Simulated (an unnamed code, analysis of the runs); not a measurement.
# From contact to tunnelling in a linear In chain, part 2 of 4

Aim: how does the conductance of a linear In chain fall as one bond is opened?

unnamed code; DFT LDA, plane waves, PAW; relaxation of a chain's period (the session's first sound run).

So far. Step 2 (The relaxed wire): The cell's length comes to 2.683 Å with no moment.

## (3) The perfect wire

This step: DFT LDA, plane waves, PAW; channels and complex bands of a perfect chain (unnamed code).

At the relaxed period the Bloch states of the perfect chain are found at each energy: those that move forward count the open channels, and those that decay describe how a disturbance dies away inside the wire itself. An energy step of 0.035 eV is under the 0.039 eV that the program asks for its thermal average at 300 K.

Input file input.yaml:

```yaml
crystal:
  lattice:
    - [7.5, 0.0, 0.0]
    - [0.0, 7.5, 0.0]
    - [0.0, 0.0, 2.6834717748]
  atoms:
    - { symbol: In, position: [0.5, 0.5, 0.0] }
kpoints:
  mp_grid: { grid: [1, 1, 30] }
scf:
  occupations: { method: fermi_dirac, width: 0.05 }
hamiltonian:
  xc: lda
output:
  transmission:
    e_range: [-2, 2]
    de: 0.035
    kmesh: [1, 1]
    reduced_basis: true
    leads: [[0, 0]]
```

Command:

```sh
> dft run input.yaml --threads 4 --pin off --max-ram 8192MiB --backend cpu --events-out ev --progress --plain --runs-dir out
```

Numbers of over 12 decimals in the logs are rounded to 6 here.

What it wrote:

```text
[...]
Crystal: 1 atoms, lattice volume = 150.945 Å³
Basis set: ecut = 420 eV, 3017 PW (Γ)
Bands: 11, of which v1, the nominal top of the filled ones, is band 7 counted from 1 (6 counted from 0)
Symmetry: 16 space group operations
[...]
k-points: 16 of 30
[...]
SCF iter   1: F=—  HF=-5455.582575 eV  |F-HF|=—  |Δ(HF+E_count)|=         —  Δρ=3.10e-3  dr2=1.96e-2  ethr=1.77e-3  ⟨swp⟩=5.8  Hψ=1167  notcnv=0
[...]
SCF iter   7: F=-5455.576430 eV  HF=-5455.576430 eV  |F-HF|=1.26e-9  |Δ(HF+E_count)|=   6.08e-8  Δρ=6.34e-7  dr2=7.17e-10  ethr=4.94e-10  ⟨swp⟩=1.0  Hψ=437  notcnv=0
SCF 1 converged in 7 iterations: F = -5455.576430 eV  dr2 = 7.17e-10
[...]
transmission: 4 of 24 steps passed
transmission: 8 of 24 steps passed
[...]
transmission: 24 of 24 steps passed
SCF converged after 7 iterations
Free energy (F): -5455.576430 eV
[...]
Internal energy: -5455.561184 eV  (E = F + TS)
E sigma→0 (E₀):  -5455.568807 eV
Entropy (-TS):   -0.015245 eV (-15.245 meV/atom)
Fermi energy:    -1.472005 eV
[...]
--- Band table (eV; the first three rows and the last of 16) ---
  k-point 0: bands = [... 3 lower, -15.8137, -15.8137, -8.1991, -1.7366, -1.7366, 1.2891, 2.5538, 4.0540]
  k-point 1: bands = [... 3 lower, -15.8214, -15.8214, -8.1774, -1.7082, -1.7082, 1.3115, 2.5764, 4.0760]
  k-point 2: bands = [... 3 lower, -15.8441, -15.8441, -8.1120, -1.6232, -1.6232, 1.3788, 2.6444, 4.1419]
  k-point 15: bands = [... 3 lower, -16.0867, -15.5165, -2.7348, -2.2763, 2.8704, 2.8704, 5.5523, 5.5523]
--- Transmission ---
  basis      : 497 plane waves across, 4 finite elements along
  points     : 1, standing for a mesh of 1 x 1
  filling    : by the input's occupations and mesh, since the crystals that have channels conduct as metals do. If one of these is a semiconductor, that mesh has misplaced its level
  energies   : 115 from -2.000000 to 1.990000 eV about the Fermi level, 0.035000 eV apart; the leads are filled to 0.000000 eV, and channels, transmission and decay are at -0.005000 eV
  crystal 0  : In1, at the sites [0, 0], period 2.6835 Å: whole cells are its period
    offset         : up to 0.0000 Å between an atom of the period and one for which it stands
    filled         : 16.5 meV under the level at which it is neutral
    channels       : 3.000000e0 a spin
    conductance    : 4.1322e14 S/m² at 300 K; may be off by some 0.0 % by where its bands' edges are placed, 0.0 % from the distance to neutral
```

Wall time 15 s (4 threads of AMD EPYC 7R43, shared host); peak memory 0.52 GiB; 47 s of CPU time.

This step gave:

* energy at zero smearing: -5455.5688 eV
* channels at the energy nearest the Fermi level, one spin: 3
* conductance of the lead as this run defines it: 3.000 G₀
* band gap: 0 eV

Open channels of the lead, one spin against energy, zero at the Fermi level:

energy (eV), open channels of the lead, one spin and a bar:
```
   -2.000       1.00 ##########
   -1.790       1.00 ##########
   -1.615       1.00 ##########
   -1.405       1.00 ##########
   -1.195       0.00 
   -0.985       0.00 
   -0.810       0.00 
   -0.600       1.00 ##########
   -0.390       1.00 ##########
   -0.215       3.00 ##############################
   -0.005       3.00 ##############################
    0.205       3.00 ##############################
    0.415       3.00 ##############################
    0.590       3.00 ##############################
    0.800       3.00 ##############################
    1.010       3.00 ##############################
    1.185       3.00 ##############################
    1.395       3.00 ##############################
    1.605       3.00 ##############################
    1.815       3.00 ##############################
```

The slowest values at each energy, most degenerate partners merged, listed up to 1.5 1/Å. Table of Im kz of the slowest decaying states by energy, zero at the Fermi level:

| energy (eV) | decay 1 (Å⁻¹) | decay 2 (Å⁻¹) | decay 3 (Å⁻¹) | decay 4 (Å⁻¹) |
| --- | --- | --- | --- | --- |
| -2.000 | 0.589 | 1.14 | 1.28 | 1.36 |
| -1.790 | 0.555 | 1.11 | 1.25 | 1.34 |
| -1.615 | 0.524 | 1.09 | 1.23 | 1.33 |
| -1.405 | 0.483 | 1.07 | 1.21 | 1.31 |
| -1.195 | 0.0157 | 0.438 | 1.04 | 1.19 |
| -0.985 | 0.0214 | 0.387 | 1.01 | 1.16 |
| -0.810 | 0.0048 | 0.338 | 0.986 | 1.14 |
| -0.600 | 0.266 | 0.957 | 1.12 | 1.25 |
| -0.390 | 0.163 | 0.926 | 1.09 | 1.23 |
| -0.215 | 0.900 | 1.07 | 1.21 | 1.26 |
| -0.005 | 0.868 | 1.04 | 1.19 | 1.24 |
| 0.205 | 0.834 | 1.01 | 1.18 | 1.22 |
| 0.415 | 0.799 | 0.986 | 1.16 | 1.19 |
| 0.590 | 0.768 | 0.962 | 1.14 | 1.17 |
| 0.800 | 0.730 | 0.932 | 1.12 | 1.15 |
| 1.010 | 0.690 | 0.901 | 1.10 | 1.12 |
| 1.185 | 0.654 | 0.875 | 1.08 | 1.10 |
| 1.395 | 0.609 | 0.842 | 1.06 | 1.07 |
| 1.605 | 0.560 | 0.807 | 1.03 | 1.04 |
| 1.815 | 0.507 | 0.772 | 1.01 | 1.02 |

By hand: the program gives 4.1322 × 10^14 S/m² over the cell's cross-section of 56.25 Å² = 5.625 × 10^-19 m², so one cell conducts 2.324 × 10^-4 S. Divided by G0 = 2e²/h = 7.748 × 10^-5 S this is 3.00 G0, a resistance of 4.30 kΩ.

At the computed energy nearest the Fermi level there are 3 channels a spin, and the thermal average gives 3.00 G₀.

## (4) Transmission, stretch of the bond -0.2 Å

This step: DFT LDA, plane waves, PAW; transmission of a junction in a chain (unnamed code).

System of this step: linear In chain. The cell holds 12 atoms: 12 In. Cell: a = 7.500 Å, b = 7.500 Å, c = 32.002 Å, α = 90.0°, β = 90.0°, γ = 90.0°. Vacuum lies along a and b. The structure's axis is c.

The cell is now read as a scatterer between two semi-infinite leads, named by two sites one period apart. The scattering states in its self-consistent potential are matched to the leads' states at each energy. One point across is taken, as for a wire in vacuum.

Input file input.yaml:

```yaml
crystal:
  lattice:
    - [7.5, 0.0, 0.0]
    - [0.0, 7.5, 0.0]
    - [0.0, 0.0, 32.0016612972]
  atoms:
    - { symbol: In, position: [0.5, 0.5, 0.0] }
    - { symbol: In, position: [0.5, 0.5, 0.08385414] }
    - { symbol: In, position: [0.5, 0.5, 0.167708279] }
    - { symbol: In, position: [0.5, 0.5, 0.251562419] }
    - { symbol: In, position: [0.5, 0.5, 0.335416559] }
    - { symbol: In, position: [0.5, 0.5, 0.419270698] }
    - { symbol: In, position: [0.5, 0.5, 0.496875162] }
    - { symbol: In, position: [0.5, 0.5, 0.580729302] }
    - { symbol: In, position: [0.5, 0.5, 0.664583441] }
    - { symbol: In, position: [0.5, 0.5, 0.748437581] }
    - { symbol: In, position: [0.5, 0.5, 0.832291721] }
    - { symbol: In, position: [0.5, 0.5, 0.91614586] }
kpoints:
  mp_grid: { grid: [1, 1, 4] }
scf:
  occupations: { method: fermi_dirac, width: 0.05 }
hamiltonian:
  xc: lda
output:
  transmission:
    e_range: [-2, 2]
    de: 0.035
    kmesh: [1, 1]
    reduced_basis: true
    leads: [[11, 0]]
  dos: { projected: true, e_range: [-4, 3] }
  write_potential: true
  write_density: true
  volumetric_format: npy
```

What it wrote:

```text
[...]
Crystal: 12 atoms, lattice volume = 1800.093 Å³
Basis set: ecut = 420 eV, 35267 PW (Γ)
Bands: 94, of which v1, the nominal top of the filled ones, is band 78 counted from 1 (77 counted from 0)
Symmetry: 16 space group operations
[...]
k-points: 3 of 4
[...]
SCF iter   1: F=—  HF=-65466.816047 eV  |F-HF|=—  |Δ(HF+E_count)|=         —  Δρ=2.93e-3  dr2=4.76e-1  ethr=1.77e-3  ⟨swp⟩=5.7  Hψ=944  notcnv=0
[...]
SCF iter   9: F=-65466.763834 eV  HF=-65466.763834 eV  |F-HF|=2.42e-8  |Δ(HF+E_count)|=   1.19e-8  Δρ=8.39e-7  dr2=3.37e-8  ethr=6.41e-11  ⟨swp⟩=3.0  Hψ=566  notcnv=0
SCF 1 converged in 9 iterations: F = -65466.763834 eV  dr2 = 3.37e-8
[...]
transmission: 41 of 246 steps passed
transmission: 82 of 246 steps passed
[...]
transmission: 246 of 246 steps passed
SCF converged after 9 iterations
Free energy (F): -65466.763834 eV
[...]
Internal energy: -65466.589729 eV  (E = F + TS)
E sigma→0 (E₀):  -65466.676781 eV
Entropy (-TS):   -0.174105 eV (-14.509 meV/atom)
Fermi energy:    -1.483056 eV
[...]
--- Band table (eV) ---
  k-point 0: bands = [... 74 lower, -1.7890, -1.6154, -1.6154, -1.5977, -1.5977, -1.1003, -1.1003, -1.0596, ... 12 higher]
  k-point 1: bands = [... 74 lower, -1.7783, -1.6845, -1.6845, -1.5065, -1.5065, -1.2432, -1.2432, -0.8975, ... 12 higher]
  k-point 2: bands = [... 74 lower, -1.7293, -1.7293, -1.4549, -1.3960, -1.3960, -1.3742, -1.3742, -1.3489, ... 12 higher]
--- Transmission ---
  basis      : 497 plane waves across, 41 finite elements along
  points     : 1, standing for a mesh of 1 x 1
[...]
crystal 0  : In1, at the sites [11, 0], period 2.6835 Å, over 32.20 Å; its Hamiltonian steps by up to 7.0 meV
[...]
filled         : 12.7 meV over the level at which it is neutral
    channels       : 3.000000e0 a spin
[...]
junction   : crystal 0 to crystal 0, -0.64 to 28.67 Å
    transmission   : 2.947911e0 a spin
    error estimate : 1.028416e-3 a spin from the reduction of the transverse basis, at the most 1.690545e-3 at -0.145000 eV
    conductance    : 4.0579e14 S/m² at 300 K (4.0578e14 on every other energy)
    error estimate : 0.0 % from the energy spacing and 0.0 % from band edges of the leads and from resonances (wavevectors taken as independent; lower de), 0.0 % from the reduction of the transverse basis, 0.0 % from the steps of its leads' Hamiltonians or their offsets (lay more layers), 0.0 % from the distance to neutral
    resistance     : 4.4389e-5 Ω µm² beyond half of each lead's own
```

Wall time 1.7 min (4 threads); peak memory 2.8 GiB; 5.9 min of CPU time.

This step gave:

```yaml
energy_at_zero_smearing: -65466.6768 eV
transmission_at_the_energy_nearest_the_fermi_level_one_spin: 2.948
step_of_the_lead_s_hamiltonian: 7 meV
conductance_of_the_junction: 2.946 G₀
```

The transmission, one spin by energy, zero at the Fermi level:

| energy (eV) | transmission, one spin |
| --- | --- |
| -2.00 | 0.988 |
| -1.90 | 0.990 |
| -1.79 | 0.992 |
| -1.69 | 0.994 |
| -1.58 | 0.996 |
| -1.48 | 0.998 |
| -1.37 | 1.000 |
| -1.23 | 0 |
| -1.12 | 0 |
| -1.02 | 0 |
| -0.92 | 0 |
| -0.81 | 0.780 |
| -0.70 | 0.922 |
| -0.60 | 0.949 |
| -0.49 | 0.960 |
| -0.39 | 0.966 |
| -0.28 | 1.94 |
| -0.18 | 2.88 |
| -0.07 | 2.94 |
| -0.01 | 2.95 |
| 0.07 | 2.95 |
| 0.17 | 2.94 |
| 0.28 | 2.92 |
| 0.38 | 2.91 |
| 0.48 | 2.91 |
| 0.59 | 2.91 |
| 0.69 | 2.91 |
| 0.80 | 2.91 |
| 0.91 | 2.92 |
| 1.01 | 2.92 |
| 1.11 | 2.92 |
| 1.22 | 2.92 |
| 1.36 | 2.93 |
| 1.47 | 2.93 |
| 1.57 | 2.93 |
| 1.68 | 2.93 |
| 1.78 | 2.93 |
| 1.89 | 2.93 |
| 1.99 | 2.93 |

The open channels of the lead, one spin by energy, zero at the Fermi level:

| energy (eV) | open channels of the lead, one spin |
| --- | --- |
| -2.000 | 1 |
| -1.895 | 1 |
| -1.790 | 1 |
| -1.685 | 1 |
| -1.615 | 1 |
| -1.510 | 1 |
| -1.405 | 1 |
| -1.300 | 0 |
| -1.195 | 0 |
| -1.090 | 0 |
| -0.985 | 0 |
| -0.915 | 0 |
| -0.810 | 1 |
| -0.705 | 1 |
| -0.600 | 1 |
| -0.495 | 1 |
| -0.390 | 1 |
| -0.285 | 3 |
| -0.215 | 3 |
| -0.110 | 3 |
| -0.005 | 3 |
| 0.100 | 3 |
| 0.205 | 3 |
| 0.310 | 3 |
| 0.415 | 3 |
| 0.485 | 3 |
| 0.590 | 3 |
| 0.695 | 3 |
| 0.800 | 3 |
| 0.905 | 3 |
| 1.010 | 3 |
| 1.115 | 3 |
| 1.185 | 3 |
| 1.290 | 3 |
| 1.395 | 3 |
| 1.500 | 3 |
| 1.605 | 3 |
| 1.710 | 3 |
| 1.815 | 3 |
| 1.885 | 3 |

Projected DOS an atom over height of the atomic layer and energy from the Fermi level. Layers: In In In In In In In In In In In In (hydrogen named only where alone); broadened by a Gaussian of 0.15 eV, since few k-points sample the long cell.

Ten even steps from '0' (0.04 states/eV) to '9' (2.14 states/eV), each cell a mean:
```
333243342333
334343343433
444343343444
453543345354
554654456455
767766667767
999989989999
655667766556
111111111111
000000000000
000000000000
000000000000
000000000000
000000000000
000000000000
000000000000
000000000000
000000000000
000000000000
000000000000
000000000000
000000000000
```
Columns: height of the atomic layer (Å) from 5.3e-9 to 29.3; rows upwards: energy from the Fermi level (eV) from -3.98 to 1.47.

By hand: the program gives 4.0579 × 10^14 S/m² over the cell's cross-section of 56.25 Å² = 5.625 × 10^-19 m², so one cell conducts 2.283 × 10^-4 S. Divided by G0 = 2e²/h = 7.748 × 10^-5 S this is 2.95 G0, a resistance of 4.38 kΩ.

The conductance is 2.95 G₀, with 3 channels a spin open in the lead. The lead's Hamiltonian steps by 7.0 meV, which the program lets pass, though it counts in the error estimate.

## (5) Transmission, stretch of the bond 0.3 Å

The bond is now opened by 0.3 Å, the other bonds kept.

The cell differs from the one that the last finished run ended in (c 32.002 → 32.502 Å).

input.yaml, the sections that differ from step 4:

```yaml
crystal:
  lattice:
    - [7.5, 0.0, 0.0]
    - [0.0, 7.5, 0.0]
    - [0.0, 0.0, 32.5016612972]
  atoms:
    - { symbol: In, position: [0.5, 0.5, 0.0] }
    - { symbol: In, position: [0.5, 0.5, 0.082564142] }
    - { symbol: In, position: [0.5, 0.5, 0.165128284] }
    - { symbol: In, position: [0.5, 0.5, 0.247692426] }
    - { symbol: In, position: [0.5, 0.5, 0.330256568] }
    - { symbol: In, position: [0.5, 0.5, 0.412820709] }
    - { symbol: In, position: [0.5, 0.5, 0.504615149] }
    - { symbol: In, position: [0.5, 0.5, 0.587179291] }
    - { symbol: In, position: [0.5, 0.5, 0.669743432] }
    - { symbol: In, position: [0.5, 0.5, 0.752307574] }
    - { symbol: In, position: [0.5, 0.5, 0.834871716] }
    - { symbol: In, position: [0.5, 0.5, 0.917435858] }
# kpoints, scf, hamiltonian, output: as in step 4
```

What it wrote:

```text
[...]
Crystal: 12 atoms, lattice volume = 1828.218 Å³
Basis set: ecut = 420 eV, 35749 PW (Γ)
Bands: 94, of which v1, the nominal top of the filled ones, is band 78 counted from 1 (77 counted from 0)
Symmetry: 16 space group operations
[...]
k-points: 3 of 4
[...]
SCF iter   1: F=—  HF=-65466.933404 eV  |F-HF|=—  |Δ(HF+E_count)|=         —  Δρ=3.22e-3  dr2=1.43e0  ethr=1.77e-3  ⟨swp⟩=5.7  Hψ=920  notcnv=0
[...]
SCF iter   9: F=-65466.849236 eV  HF=-65466.849236 eV  |F-HF|=3.37e-8  |Δ(HF+E_count)|=   1.23e-8  Δρ=1.04e-6  dr2=4.24e-8  ethr=6.41e-11  ⟨swp⟩=10.7  Hψ=794  notcnv=0
SCF 1 converged in 9 iterations: F = -65466.849236 eV  dr2 = 4.24e-8
[...]
transmission: 41 of 246 steps passed
transmission: 82 of 246 steps passed
[...]
transmission: 246 of 246 steps passed
SCF converged after 9 iterations
Free energy (F): -65466.849236 eV
[...]
Internal energy: -65466.659275 eV  (E = F + TS)
E sigma→0 (E₀):  -65466.754256 eV
Entropy (-TS):   -0.189961 eV (-15.830 meV/atom)
Fermi energy:    -1.471052 eV
[...]
--- Band table (eV) ---
  k-point 0: bands = [... 74 lower, -1.7399, -1.5775, -1.5775, -1.5509, -1.5509, -1.0914, -1.0914, -1.0265, ... 12 higher]
  k-point 1: bands = [... 74 lower, -1.7300, -1.6387, -1.6387, -1.4686, -1.4686, -1.2165, -1.2165, -0.9985, ... 12 higher]
  k-point 2: bands = [... 74 lower, -1.6790, -1.6790, -1.6318, -1.4647, -1.3706, -1.3706, -1.3337, -1.3337, ... 12 higher]
--- Transmission ---
  basis      : 497 plane waves across, 41 finite elements along
  points     : 1, standing for a mesh of 1 x 1
[...]
filled         : 4.1 meV over the level at which it is neutral
    channels       : 3.000000e0 a spin
[...]
junction   : crystal 0 to crystal 0, -0.64 to 29.17 Å
    transmission   : 2.858914e0 a spin
[...]
conductance    : 3.9302e14 S/m² at 300 K (3.9298e14 on every other energy)
[...]
resistance     : 1.2444e-4 Ω µm² beyond half of each lead's own
```

It took 84 s on 4 threads; peak memory 2.9 GiB.

Numbers from this step:

- energy at zero smearing: -65466.7543 eV
- transmission at the energy nearest the Fermi level, one spin: 2.859
- step of the lead's Hamiltonian: 6.8 meV
- conductance of the junction: 2.853 G₀

Table of transmission, one spin by energy, zero at the Fermi level:

| energy (eV) | transmission, one spin |
| --- | --- |
| -2.000 | 0.957 |
| -1.895 | 0.960 |
| -1.790 | 0.964 |
| -1.685 | 0.968 |
| -1.615 | 0.972 |
| -1.510 | 0.977 |
| -1.405 | 0.984 |
| -1.300 | 0.977 |
| -1.195 | 0 |
| -1.090 | 0 |
| -0.985 | 0 |
| -0.915 | 0 |
| -0.810 | 0.562 |
| -0.705 | 0.845 |
| -0.600 | 0.894 |
| -0.495 | 0.915 |
| -0.390 | 0.926 |
| -0.285 | 0.933 |
| -0.215 | 2.46 |
| -0.110 | 2.81 |
| -0.005 | 2.86 |
| 0.100 | 2.85 |
| 0.205 | 2.82 |
| 0.310 | 2.79 |
| 0.415 | 2.77 |
| 0.485 | 2.76 |
| 0.590 | 2.76 |
| 0.695 | 2.77 |
| 0.800 | 2.78 |
| 0.905 | 2.79 |
| 1.010 | 2.79 |
| 1.115 | 2.80 |
| 1.185 | 2.80 |
| 1.290 | 2.81 |
| 1.395 | 2.82 |
| 1.500 | 2.82 |
| 1.605 | 2.83 |
| 1.710 | 2.83 |
| 1.815 | 2.83 |
| 1.885 | 2.84 |

Projected DOS an atom over height of the atomic layer and energy from the Fermi level. Layers: In In In In In In In In In In In In (hydrogen named only where alone); broadened by a Gaussian of 0.15 eV, since few k-points sample the long cell.

Ten even steps from '_' (0.08 states/eV) to '@' (2.28 states/eV), each cell a mean:
```
----::==::====::==::----
----::==::====::==::----
------==::====::==------
==--++----++++----++--==
==++++==++++++++==++++==
****++++########++++****
%%%%%%@@@@%%%%@@@@%%%%%%
++++++++==----==++++++++
......____________......
________________________
________________________
________________________
________________________
________________________
________________________
________________________
________________________
________________________
________________________
________________________
________________________
________________________
```
Columns: height of the atomic layer (Å) from 2.7e-9 to 29.8 (not evenly spaced); rows upwards: energy from the Fermi level (eV) from -3.98 to 1.47.

The conductance is 2.85 G₀, with 3 channels a spin open in the lead. The conductance is 0.97 times that of the last run that gave one. The lead's Hamiltonian steps by 6.8 meV, which the program lets pass, though it counts in the error estimate.

## (6) Landauer integrals

This step: Landauer integrals over the computed T(E), interpolated linearly between its energies (analysis of the runs above).

Conductance and thermopower are moments of T(E) over the thermal window; sliding the window along E stands for a gate that leaves T(E) rigid.

This step gave:

```yaml
conductance_at_300_k_interpolated_from_t_e: 2.853 G₀
thermopower_at_300_k: -0.4266 μV/K
lorenz_number_over_l0: 0.9906
```

T(E) held rigid; rough near sharp steps of T(E). Conductance at 300 K against shift of the leads' level:

| shift of the leads' level (eV) | conductance at 300 K (G₀) |
| --- | --- |
| -1.65 | 0.970 |
| -1.55 | 0.975 |
| -1.45 | 0.979 |
| -1.35 | 0.913 |
| -1.25 | 0.224 |
| -0.85 | 0.190 |
| -0.75 | 0.733 |
| -0.65 | 0.870 |
| -0.55 | 0.904 |
| -0.45 | 0.921 |
| -0.35 | 0.982 |
| -0.25 | 1.85 |
| -0.15 | 2.68 |
| -0.05 | 2.84 |
| 0.05 | 2.85 |
| 0.20 | 2.82 |
| 0.30 | 2.79 |
| 0.40 | 2.77 |
| 0.50 | 2.76 |
| 0.60 | 2.76 |
| 0.70 | 2.77 |
| 0.80 | 2.78 |
| 0.90 | 2.78 |
| 1.00 | 2.79 |
| 1.10 | 2.80 |
| 1.25 | 2.81 |
| 1.35 | 2.81 |
| 1.45 | 2.82 |
| 1.55 | 2.82 |
| 1.65 | 2.83 |

T(E) held rigid; rough near sharp steps of T(E). Table of thermopower at 300 K by shift of the leads' level:

| shift of the leads' level (eV) | thermopower at 300 K (μV/K) |
| --- | --- |
| -1.65 | -0.353 |
| -1.55 | -0.380 |
| -1.50 | -0.248 |
| -1.40 | 5.01 |
| -1.30 | 82.3 |
| -1.25 | 198 |
| -0.90 | -330 |
| -0.80 | -81.0 |
| -0.75 | -31.1 |
| -0.65 | -5.33 |
| -0.60 | -2.86 |
| -0.50 | -1.40 |
| -0.40 | -5.25 |
| -0.35 | -20.3 |
| -0.25 | -48.8 |
| -0.15 | -10.3 |
| -0.10 | -4.25 |
| 0.00 | -0.427 |
| 0.10 | 0.533 |
| 0.15 | 0.704 |
| 0.25 | 0.725 |
| 0.35 | 0.501 |
| 0.40 | 0.358 |
| 0.50 | 0.0927 |
| 0.60 | -0.0918 |
| 0.65 | -0.150 |
| 0.75 | -0.209 |
| 0.85 | -0.218 |
| 0.90 | -0.212 |
| 1.00 | -0.192 |
| 1.05 | -0.182 |
| 1.15 | -0.163 |
| 1.25 | -0.150 |
| 1.30 | -0.146 |
| 1.40 | -0.137 |
| 1.50 | -0.128 |
| 1.55 | -0.122 |
| 1.65 | -0.107 |

The two levels move by half the bias each and T(E) is held rigid. Current from the zero-bias T(E) against bias:

| bias (V) | current from the zero-bias T(E) (μA) |
| --- | --- |
| 0.000 | 0 |
| 0.100 | 22.1 |
| 0.200 | 44.0 |
| 0.300 | 65.7 |
| 0.400 | 86.5 |
| 0.500 | 106 |
| 0.600 | 122 |
| 0.700 | 137 |
| 0.800 | 152 |
| 0.900 | 166 |
| 1.000 | 180 |
| 1.100 | 195 |
| 1.200 | 209 |
| 1.300 | 223 |
| 1.400 | 237 |
| 1.500 | 251 |
| 1.600 | 264 |
| 1.700 | 276 |
| 1.800 | 287 |
| 1.900 | 298 |
| 2.000 | 309 |

By hand, Mott's formula: S = −(π²k²T/3e) d ln T/dE, and π²k²T/3e = 7.33 μV/K × eV at 300 K. The computed T is 2.84 at -0.075 eV and 2.85 at +0.065 eV, so d ln T/dE ≈ 0.0426 per eV and S ≈ -0.312 μV/K, against -0.427 from the integrals.

The thermopower is -0.427 μV/K. The Lorenz ratio is 0.99, where the Wiedemann-Franz law gives 1. Moving the level by up to 0.1 eV either way gives -4.3 to 0.53 μV/K.

(Continued in part 3 of 4.)

[Logs are printed without paths, hosts, clocks, repeated set-up lines and the standing remarks that a program may print on its own settings, such as how far it seeks lower states.]

[Hosts, paths, dates, database ids (printed as entryN), source tags and the programs' standing remarks are cut or masked in the printed files.]
